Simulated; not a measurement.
Records of electronic-structure calculations.

```cif
data_tipbse3
_symmetry_space_group_name_H-M 'Pm-3m'
_symmetry_Int_Tables_number 221
_cell_length_a 4.9322
_cell_length_b 4.9322
_cell_length_c 4.9322
_cell_angle_alpha 90.000
_cell_angle_beta 90.000
_cell_angle_gamma 90.000
_cell_volume 119.98
loop_
_atom_site_label
_atom_site_type_symbol
_atom_site_symmetry_multiplicity
_atom_site_Wyckoff_symbol
_atom_site_fract_x
_atom_site_fract_y
_atom_site_fract_z
_atom_site_occupancy
Ti1 Ti 1 b 0.50000 0.50000 0.50000 1
Pb1 Pb 1 a 0.00000 0.00000 0.00000 1
Se1 Se 3 c 0.00000 0.50000 0.50000 1
_calc_subject 'Lattice dynamics of TiPbSe3 (built on the sites of a database entry of HfPbO3)'
_calc_method 'DFT PBEsol, scalar-relativistic, plane waves, PAW'
_calc_program 'unnamed code'
_calc_settings_of_one_run 'cutoff 420 eV, 8×8×8 k-mesh, 2×2×2 q-mesh, Methfessel-Paxton occupations, smearing width 0.2 eV'
_calc_cost '2 runs, 4 min in all on 8 threads of Arm Neoverse V2, shared host (the runs of this entry)'
_calc_notes 'The structure was built from a prototype and need not be the compound’s stable phase. The program’s warnings: vibrations at or below zero. With no gap, or one that is small against the smearing, the frequencies hang on the k mesh and the smearing, most of all near Kohn anomalies. Spin-orbit coupling is left out, which can matter for the heavy elements here. The starting cell was built on a prototype and not taken from a measurement, so the phase need not exist. These are harmonic frequencies at zero temperature: anharmonic shifts, linewidths and thermal expansion are left out.'
_calc_space_group_within_0p01_a 'Pm-3m'
_calc_volume_per_atom '24.0 Å³'
_calc_electronic_character 'no gap on this mesh'
_calc_highest_optical_mode_at_the_zone_centre_no_lo_to_term '252 cm⁻¹'
_calc_lowest_optical_zone_centre_mode '-81.9 cm⁻¹'
_calc_lowest_mode_on_the_q_mesh_acoustic_modes_at_gamma_apart '-122 cm⁻¹'
_calc_highest_frequency_on_the_path_or_at_a_solved_wavevector '278 cm⁻¹'
_calc_imaginary_modes_on_the_2x2x2_q_mesh 'yes'
```

[Logs are printed without paths, hosts, clocks, repeated set-up lines and the standing remarks that a program may print on its own settings, such as how far it seeks lower states.]

[Hosts, paths, dates, database ids (printed as entryN), source tags and the programs' standing remarks are cut or masked in the printed files.]
